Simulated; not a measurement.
# Static equation of state of random wurtzite alloy of AlN and GaN (72 atoms)

The cell holds 72 atoms: 27 Al, 36 N and 9 Ga. Cell: a = 9.479 Å, b = 9.480 Å, c = 10.104 Å, α = 90.0°, β = 90.0°, γ = 120.0°. It derives from AlN (wurtzite) and GaN, repeated 3×3×2. The starting structure: Wurtzite AlN, 3 x 3 x 2 conventional cells, 9 of 36 Al sites given to Ga at random (x = 0.250), lattice by Vegard's rule (a = 3.131 Å, c = 5.033 Å); not relaxed, displaced by a Gaussian of 0.02 Å.

Calculated with an electronic-structure code: Kohn-Sham DFT, PBE, PAW (set soft_2), plane waves; cutoff 420 eV, Γ point, fixed occupations. Cell and atoms were relaxed first, to V0 = 10.921 Å³ an atom at a residual P0 = -0.004 GPa. The cell was then scaled evenly, and the atoms were relaxed at each volume.

| volume (Å³/atom) | pressure (GPa) |
| --- | --- |
| 9.8285 | 24.52 |
| 10.265 | ? |
| 10.593 | 6.124 |
| 11.248 | -5.278 |
| 11.576 | -9.819 |

**Question.** Fit the third-order Birch–Murnaghan equation to the rows given and interpolate to the withheld row.

Worked fit:

Take the Eulerian strain f = ½[(V0/V)^(2/3) − 1] and the normalised pressure F = (P − P0) / [3f(1 + 2f)^(5/2)]. The third-order Birch–Murnaghan equation is then the line F = B0 + (3/2)B0(B′ − 4) f, so u = f and v = F.

```
      u = f  v = F (GPa)
  0.0363826      188.500
  0.0102569      189.290
-0.00975656      189.289
 -0.0190504      189.239
```

With n = 4: mean u = 0.00445814, mean v = 189.079, Σ(u − ū)² = 0.0018075, Σ(u − ū)(v − v̄) = -0.023983. Slope b = -0.023983 / 0.0018075 = -13.269; intercept a = v̄ − b ū = 189.14.

So B0 = a = 189 GPa and B′ = 4 + 2b/(3a) = 3.95. At the withheld volume f = 0.02106, F = a + b f = 188.9 GPa, and P = P0 + 3f(1 + 2f)^(5/2) F.

Prediction at 10.265: 13.22 GPa. The run gave 13.22 GPa, so the fit is high by 0.0046 GPa (0.035 % of the value).

B′ = 4.0 lies in the range of 3 to 6 that is common for dense crystals. Among the rows given, the largest miss of the fit is at 9.8285, by 0.020 GPa (0.059 % of the range of the table).

Limits: Static cells at zero temperature; the cell shape is held. The program notes that the SCF threshold of these relaxations is loose for the stress. Only the Γ point is sampled, in a cell whose shortest periodic width is 8 Å.

Measured cost of this study's runs, whether or not they are used above (PBE, Al3GaN4, 72 atoms, k-mesh 1×1×1, cutoff 420 eV), all on 4 threads of Arm Neoverse V1, shared host:

| run | runs | wall time |
| --- | --- | --- |
| SCF and DOS | 1 | 9.1 s |
| relaxation of atoms | 5 | 12 to 19 s each |

[Logs are printed without paths, hosts, clocks, repeated set-up lines and the standing remarks that a program may print on its own settings, such as how far it seeks lower states.]

[Hosts, paths, dates, database ids (printed as entryN), source tags and the programs' standing remarks are cut or masked in the printed files.]
